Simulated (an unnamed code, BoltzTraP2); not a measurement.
# Carriers in K3TeCl (invented, antiperovskite type)

How do electrons and holes move in K3TeCl (invented, antiperovskite type)? Find the band edges, their curvature and the transport coefficients against doping.

Main program and level: unnamed code; DFT PBE, scalar-relativistic, plane waves, PAW.

Report form: the programs' logs are mostly left out.

## (1) Set-up

It takes space group Pm-3m (No. 221, cubic). Conventional cell: a = 7.180 Å, b = 7.180 Å, c = 7.180 Å, α = 90.00°, β = 90.00°, γ = 90.00°. Nearest to Te lie 6 K at 3.59 Å. Nearest to K lie 2 Te at 3.59 Å. Farther neighbours and most contacts between anions are not listed.

## (2) A first look on a coarse mesh

A coarse mesh with broad smearing shows cheaply whether there is a gap and how far the cell is from rest. The later settings follow from it.

Contents of input.yaml:

```yaml
crystal:
  lattice:
    - [7.18, 0.0, 0.0]
    - [0.0, 7.18, 0.0]
    - [0.0, 0.0, 7.18]
  atoms:
    - { symbol: Cl, position: [0.0, 0.0, 0.0] }
    - { symbol: Te, position: [0.5, 0.5, 0.5] }
    - { symbol: K, position: [0.5, 0.5, 0.0] }
    - { symbol: K, position: [0.5, 0.0, 0.5] }
    - { symbol: K, position: [0.0, 0.5, 0.5] }
kpoints:
  mp_grid: { grid: [4, 4, 4] }
hamiltonian:
  xc: pbe
scf:
  occupations: { method: gaussian, width: 0.1 }
output:
  forces: true
  stress: true
  eigenvalues: true
```

Started as:

```sh
$ dft run input.yaml --threads 4 --pin off --max-ram 9216MiB --backend cpu --events-out ev --progress --plain --runs-dir out
```

Elapsed: 1.2 s, on 4 threads of Intel Xeon 6975P-C (Granite Rapids), shared host; peak memory 0.68 GiB; 4 s of CPU time.

Numbers from this step:

```yaml
free_energy: -12677.9018 eV
pressure: -1.263 GPa
energy_per_atom: -2535.5804 eV
volume_per_atom: 74.03 Å³
vbm_k: 0, 0, 0
cbm_k: 0, 0, 0
gap_on_the_ground_state_mesh: 1.870 eV
direct_gap_on_the_ground_state_mesh: 1.870 eV
```

The cell starts stretched (-1.3 GPa), and the mesh shows a gap of 1.87 eV.

## (3) Relaxation

Gaps and masses hang on the geometry, which is therefore relaxed at this level first.

input.yaml, the sections that differ from step 2:

```yaml
scf:
  occupations: { method: gaussian, width: 0.02 }
output:
  forces: true
  stress: true
  eigenvalues: true
  write_density: true
  write_potential: true
  elf: true
  volumetric_format: npy
relax:
  adjacent_minimum: "off"
  f_tol: 0.005
  max_steps: 80
  cell: { stress_tol: 0.05 }
# crystal, kpoints, hamiltonian: as in step 2
```

Elapsed: 6.9 s, on 4 threads; peak memory 0.73 GiB; 25 s of CPU time.

The steps of the relaxation:

```tsv
step	energy less that of the first step (eV)	largest force component (eV/Å)	pressure (GPa)	volume (Å³)
1	0.0000	0.0000	-1.26	370.15
2	-0.1144	0.0000	-1.16	355.09
3	-0.3902	0.0000	-0.49	304.99
4	-0.4151	0.0000	0.29	276.35
5	-0.4226	0.0000	-0.03	286.31
6*	-0.4217	0.0000	-0.03	286.31
```

Relaxation steps marked * repeat the geometry before them on a plane-wave basis chosen anew for their cell, so energy and pressure can jump there.

Forces are held to the 48 operations that the run works with; a distortion that breaks them can't arise in this run.

```tsv
conventional cell, symmetrised	before	after	change
a (Å)	7.180	6.591	-8.2 %
b (Å)	7.180	6.591	-8.2 %
c (Å)	7.180	6.591	-8.2 %
volume (Å³/atom)	74.03	57.26	-22.6 %
```

Final coordinates:

```xyz
5
Lattice="6.5909 0.0000 0.0000 0.0000 6.5909 0.0000 0.0000 0.0000 6.5909" Properties=species:S:1:pos:R:3 pbc="T T T"
Cl    0.0000    0.0000    0.0000
Te    3.2955    3.2955    3.2955
K     3.2955    3.2955    0.0000
K     3.2955    0.0000    3.2955
K     0.0000    3.2955    3.2955
```

This step gave:

```yaml
free_energy: -12678.3235 eV
pressure: -0.03321 GPa
energy_per_atom: -2535.6647 eV
volume_per_atom: 57.26 Å³
gap_on_the_ground_state_mesh: 1.999 eV
direct_gap_on_the_ground_state_mesh: 1.999 eV
```

Valence density in the ac plane at fractional y = 0.500, with atoms of Te and K within 0.2 Å of it. It is the smooth field of the valence electrons, not physical close to the nuclei.

Ten steps, logarithmic in the rise over the least value, from '0' (0 e/Å³) to '9' (14 e/Å³), each cell a mean:
```
000000257764100000
000000135542000000
000000012321000000
000000001110000000
000000011111000000
110000122221100001
432001234443110124
653111357874211246
764212369984211357
764112368974211257
542111246653210135
321001123332100012
000000112211000000
000000011110000000
000000011210000000
000000124432000000
000000246653100000
000000357764100000
```
Columns run along a (6.6 Å), rows up along c (6.6 Å). Atoms in or near the plane, at fractional coordinates: Te at (0.50, 0.50), K at (0.50, 0.00), K at (0.00, 0.50).

Electrostatic potential energy in the ac plane at fractional y = 0.500, with atoms of Te and K within 0.2 Å of it. With pseudopotentials it is smooth inside the atoms' cores, unlike the true potential.

Values in eV, 10 rows by 16 columns, each cell a mean:
```
  4   4   4   3   2  -2 -16 -34 -36 -26  -7   1   3   4   4   4
  4   4   4   4   3   2   0  -4  -5  -2   1   3   4   4   4   4
  2   2   3   4   5   4   4   2   2   3   4   5   4   4   3   2
-14  -7   0   3   4   2  -6 -10 -10  -9  -1   4   4   2  -3 -12
-41 -33  -8   1   3  -5 -11   4   5  -2 -12   1   3  -2 -21 -39
-37 -26  -6   2   3  -3 -12  -1   1  -7 -10   2   3  -1 -16 -34
 -6  -2   1   3   4   4  -1  -6  -8  -4   2   4   4   2   0  -4
  3   3   3   4   4   4   3   2   2   3   4   4   4   4   3   3
  4   4   4   4   3   1  -3 -11 -14  -7   0   2   3   4   4   4
  5   4   4   3   2  -3 -21 -39 -40 -32  -9   0   3   4   4   5
```
Columns run along a (6.6 Å; values clipped at the 3rd and 97th percentile), rows up along c (6.6 Å). Atoms in or near the plane, at fractional coordinates: Te at (0.50, 0.50), K at (0.50, 0.00), K at (0.00, 0.50).

ELF in the ac plane at fractional y = 0.500, with atoms of Te and K within 0.2 Å of it. It is the smooth field of the valence electrons, not physical close to the nuclei.

Ten even steps from '_' (0.00) to '@' (0.87), each cell a mean:
```
__________::##@@@@%%@@@@++__________
____________==%%@@@@@@##::__________
______________--++++==::____________
________....................________
..______--++**++++++++****==..______
**==..__--##%%%%####%%%%%%**..__::++
@@%%==__::%%%%**++++**##%%**..::##@@
@@@@##..::####==::..--**%%++..==@@@@
##@@%%::::##**--____..++##++..++@@%%
%%@@%%::::##**==____::++##++..++@@@@
@@@@**..::%%##++==--==**%%++..--%%@@
%%**::__--##%%##****##%%%%**..__==##
--..____--####%%######%%##++..____::
________::----::::::::::----..______
______________..::::..______________
____________::**%%%%##==..__________
__________..**@@@@@@@@%%==__________
__________--%%@@%%##@@@@**..________
```
Columns run along a (6.6 Å), rows up along c (6.6 Å). Atoms in or near the plane, at fractional coordinates: Te at (0.50, 0.50), K at (0.50, 0.00), K at (0.00, 0.50).

## (4) Relaxation

This relaxation starts from the cell in which the run before ended, with a plane-wave basis chosen for that cell.

input.yaml, as its differences from that of step 3:

```diff
@@ -2,5 +2,5 @@
   lattice:
-    - [7.18, 0.0, 0.0]
-    - [0.0, 7.18, 0.0]
-    - [0.0, 0.0, 7.18]
+    - [6.5909014946, 0.0, 0.0]
+    - [0.0, 6.5909014946, 0.0]
+    - [0.0, 0.0, 6.5909014946]
   atoms:
```

The job ended after 2.1 s (4 threads; peak memory 0.63 GiB; 7 s of CPU time).

Little changed from the start: no atom moved by 0.005 Å and no cell edge by 0.1 %.

## (5) Tight relaxation

The runs that follow take small differences, which need a base closer to rest than an ordinary relaxation gives.

input.yaml, as its differences from that of step 4:

```diff
@@ -16,3 +16,3 @@
 scf:
-  occupations: { method: gaussian, width: 0.02 }
+  occupations: { method: fixed }
 output:
@@ -27,4 +27,4 @@
   adjacent_minimum: "off"
-  f_tol: 0.005
-  max_steps: 80
-  cell: { stress_tol: 0.05 }
+  f_tol: 0.001
+  max_steps: 60
+  cell: { stress_tol: 0.01 }
```

Wall time 3.9 s (4 threads); peak memory 0.64 GiB; 14 s of CPU time.

The steps of the relaxation:

```tsv
step	energy less that of the first step (eV)	largest force component (eV/Å)	pressure (GPa)	volume (Å³)
1	0.0000	0.0000	-0.03	286.31
2	-0.0001	0.0000	-0.02	286.02
3	-0.0001	0.0000	0.00	285.19
4*	-0.0001	0.0000	0.00	285.19
```

Relaxation steps marked * repeat the geometry before them on a plane-wave basis chosen anew for their cell, so energy and pressure can jump there.

Forces are held to the 48 operations that the run works with; a distortion that breaks them can't arise in this run.

```tsv
conventional cell, symmetrised	before	after	change
a (Å)	6.591	6.582	-0.1 %
b (Å)	6.591	6.582	-0.1 %
c (Å)	6.591	6.582	-0.1 %
volume (Å³/atom)	57.26	57.04	-0.4 %
```

The relaxed structure:

```cif
data_structure
_symmetry_space_group_name_H-M 'P 1'
_symmetry_Int_Tables_number 1
_cell_length_a 6.5823
_cell_length_b 6.5823
_cell_length_c 6.5823
_cell_angle_alpha 90.000
_cell_angle_beta 90.000
_cell_angle_gamma 90.000
_cell_volume 285.19
loop_
_atom_site_label
_atom_site_type_symbol
_atom_site_fract_x
_atom_site_fract_y
_atom_site_fract_z
_atom_site_occupancy
Cl1 Cl 0.00000 0.00000 0.00000 1
Te2 Te 0.50000 0.50000 0.50000 1
K3 K 0.50000 0.50000 0.00000 1
K4 K 0.50000 0.00000 0.50000 1
K5 K 0.00000 0.50000 0.50000 1
```

This step gave:

- free energy: -12678.3237 eV
- pressure: -1.40e-4 GPa
- volume per atom: 57.04 Å³

Electrostatic potential energy in the ac plane at fractional y = 0.500, with atoms of Te and K within 0.2 Å of it. With pseudopotentials it is smooth inside the atoms' cores, unlike the true potential.

Values in eV, 10 rows by 16 columns, each cell a mean:
```
  5   4   4   3   2  -2 -16 -34 -36 -26  -7   1   3   4   4   4
  4   4   4   4   3   2   0  -4  -5  -2   1   3   4   4   4   4
  2   2   3   4   5   4   4   2   2   3   4   5   4   4   3   2
-14  -7   0   3   4   2  -6 -10 -10  -9  -1   4   4   2  -3 -12
-41 -33  -8   1   3  -5 -11   4   5  -2 -12   1   3  -2 -21 -39
-37 -26  -6   2   3  -3 -12  -1   1  -7 -10   2   3  -1 -16 -34
 -6  -2   1   3   4   4  -1  -6  -8  -4   2   4   4   2   0  -4
  3   3   3   4   4   4   3   2   2   3   4   4   4   4   3   3
  4   4   4   4   3   1  -3 -11 -14  -7   0   2   3   4   4   4
  5   4   4   3   2  -3 -21 -39 -40 -33  -9   0   3   4   4   5
```
Columns run along a (6.6 Å; values clipped at the 3rd and 97th percentile), rows up along c (6.6 Å). Atoms in or near the plane, at fractional coordinates: Te at (0.50, 0.50), K at (0.50, 0.00), K at (0.00, 0.50).

ELF in the ac plane at fractional y = 0.500, with atoms of Te and K within 0.2 Å of it. It is the smooth field of the valence electrons, not physical close to the nuclei.

Ten even steps from '0' (0.00) to '9' (0.87), each cell a mean:
```
000002799899500000
000000489997200000
000000035542000000
000011111111110000
100035655556641000
641037887788861025
984028865567861279
997127742136851499
798227630015751598
898227640025751599
996128754346851389
862037876678861047
310037787778751002
000023322222331000
000000012210000000
000000268874100000
000001699998400000
000003898799610000
```
Columns run along a (6.6 Å), rows up along c (6.6 Å). Atoms in or near the plane, at fractional coordinates: Te at (0.50, 0.50), K at (0.50, 0.00), K at (0.00, 0.50).

Valence density in the ac plane at fractional y = 0.500, with atoms of Te and K within 0.2 Å of it. It is the smooth field of the valence electrons, not physical close to the nuclei.

Ten steps, logarithmic in the rise over the least value, from '_' (0 e/Å³) to '@' (14 e/Å³), each cell a mean:
```
____________::++####**==..__________
____________..--++++==::____________
______________..::--::..____________
________________......______________
______________..........____________
....________..::::::::....________..
==--::____..::--======--....__..::==
**++--......--++##%%##==::....::==**
##**==::..::--**@@@@%%==::....--++##
##**==....::--**%%@@##==::....::++##
++==::......::==****++--::..__..--++
--::..____....::------::..______..::
____________....::::....____________
______________........______________
______________....::..______________
____________..::====--::____________
____________::==****++--..__________
____________--++####**==..__________
```
Columns run along a (6.6 Å), rows up along c (6.6 Å). Atoms in or near the plane, at fractional coordinates: Te at (0.50, 0.50), K at (0.50, 0.00), K at (0.00, 0.50).

## (6) Bands over the whole zone

A mesh of 8×8×8 points at fixed density shows where the extrema lie and feeds the interpolation.

Contents of input.yaml:

```yaml
crystal:
  lattice:
    - [6.582307657, 0.0, 0.0]
    - [0.0, 6.582307657, 0.0]
    - [0.0, 0.0, 6.582307657]
  atoms:
    - { symbol: Cl, position: [0.0, 0.0, 0.0] }
    - { symbol: Te, position: [0.5, 0.5, 0.5] }
    - { symbol: K, position: [0.5, 0.5, 0.0] }
    - { symbol: K, position: [0.5, 0.0, 0.5] }
    - { symbol: K, position: [0.0, 0.5, 0.5] }
kpoints:
  mp_grid: { grid: [4, 4, 4] }
  band_path:
    path:
      - [[0.0, 0.0, 0.0], [0.0, 0.5, 0.0], [0.5, 0.5, 0.0], [0.0, 0.0, 0.0], [0.5, 0.5, 0.5], [0.0, 0.5, 0.0]]
      - [[0.5, 0.5, 0.5], [0.5, 0.5, 0.0]]
    npoints: 8
hamiltonian:
  xc: pbe
scf:
  occupations: { method: gaussian, width: 0.01 }
  n_extra_bands: 11
output:
  eigenvalues: true
  boltztrap: { nscf_kmesh: [8, 8, 8] }
checkpoint:
  read: start.run
  write: ck
  compress: false
  write_wavefunctions: false
  write_every: 100000
```

The job ended after 4.1 s (4 threads; peak memory 0.64 GiB; 15 s of CPU time).

The electronic bands at the labelled points (eV, zero at the Fermi level of the run; v1 is the highest filled band, c1 the lowest empty one):

```tsv
point	v4	v3	v2	v1	c1	c2	c3	c4
Γ	-1.93	-1.00	-1.00	-1.00	1.00	3.09	3.09	3.64
halfway	-1.93	-1.35	-1.03	-1.03	1.41	3.07	3.35	3.71
X	-1.92	-1.65	-1.06	-1.06	2.18	2.40	3.78	3.78
halfway	-1.92	-1.58	-1.34	-1.08	2.48	2.50	3.51	3.80
M	-1.92	-1.55	-1.55	-1.10	2.63	3.00	3.35	3.35
halfway	-1.92	-1.37	-1.31	-1.06	1.74	3.18	3.30	3.73
Γ	-1.93	-1.00	-1.00	-1.00	1.00	3.09	3.09	3.64
halfway	-1.97	-1.36	-1.35	-1.35	2.05	3.37	3.37	3.52
R	-1.96	-1.68	-1.68	-1.68	3.39	3.39	3.39	3.68
halfway	-1.94	-1.59	-1.39	-1.35	2.65	2.80	3.46	3.72
X	-1.92	-1.65	-1.06	-1.06	2.18	2.40	3.78	3.78
jump to R	-1.96	-1.68	-1.68	-1.68	3.39	3.39	3.39	3.68
halfway	-1.94	-1.61	-1.61	-1.41	2.88	3.35	3.35	3.44
M	-1.92	-1.55	-1.55	-1.10	2.63	3.00	3.35	3.35
```

On this path the gap is direct, 2.00 eV, with the valence top at Γ and the conduction bottom at Γ.

## (7) Effective masses

The curvature is taken from levels at small steps around each extremum, in 13 directions and at two step lengths.

input.yaml, the sections that differ from step 6:

```yaml
kpoints:
  mp_grid: { grid: [4, 4, 4] }
output:
  eigenvalues: true
  eigenstates:
    kpoints:
      - [0.0, 0.0, 0.0]
      - [0.008380854, 0.0, 0.0]
      - [0.0, 0.008380854, 0.0]
      - [0.0, 0.0, 0.008380854]
      - [0.005926159, 0.005926159, 0.0]
      - [0.005926159, -0.005926159, 0.0]
      - [0.005926159, 0.0, 0.005926159]
      - [0.005926159, 0.0, -0.005926159]
      [... 98 more points cut here ...]
# crystal, hamiltonian, scf, checkpoint: as in step 6
```

It took 6.6 s on 4 threads; peak memory 0.87 GiB; 25 s of CPU time.

This step gave:

| Quantity | Value |
| --- | --- |
| gap | 1.999 eV |
| least direct gap at the extrema | 1.999 eV |

Principal masses from central differences at 0.008 and 0.03 1/Å; none where several bands meet, where no mass tensor could be fitted or where the gap at the point is too small for a parabola. Band extrema:

```tsv
band	point	k1	k2	k3	valleys in the zone	degeneracy	E - E_VBM (eV)	direct gap there (eV)	m1 (m_e)	m2 (m_e)	m3 (m_e)	DOS mass of one valley (m_e)	conductivity mass (m_e)	non-parabolicity (1/eV)
conduction	Γ	0	0	0	1	1	1.999	1.999	0.445	0.445	0.445	0.445	0.445	-
valence	Γ	0	0	0	1	3	0	1.999	-	-	-	-	-	-
```

Cartesian directions of the cell. Directional masses, by row:

```tsv
band	point	branch from the edge	offset from the edge (eV)	m along 100 (m_e)	m along 010 (m_e)	m along 001 (m_e)	m along 110 (m_e)	m along 101 (m_e)	m along 011 (m_e)	m along 111 (m_e)
conduction	Γ	1	0	0.446	0.446	0.446	0.445	0.445	0.445	0.445
valence	Γ	1	0	5.56	5.56	5.56	5.56	5.56	5.56	1.38
valence	Γ	2	0	5.56	5.56	5.56	1.01	1.01	1.01	1.38
valence	Γ	3	0	0.442	0.442	0.442	0.698	0.698	0.698	0.861
```

Band alignment, in eV, zero at the valence-band maximum:

```tsv
	energy (eV)
conduction Γ	2.00
valence Γ	0.00
valence Γ	0.00
valence Γ	0.00
```

The refined gap is 1.999 eV, within a few meV of the value on the ground-state mesh. The valence top is threefold here, which spin–orbit coupling would split.

[end of part 1 of 2]

[Launcher and loader lines and one remark on files are left out of these logs.]

[Logs are printed without paths, hosts, clocks, repeated set-up lines and the standing remarks that a program may print on its own settings, such as how far it seeks lower states.]

[Hosts, paths, dates, database ids (printed as entryN), source tags and the programs' standing remarks are cut or masked in the printed files.]
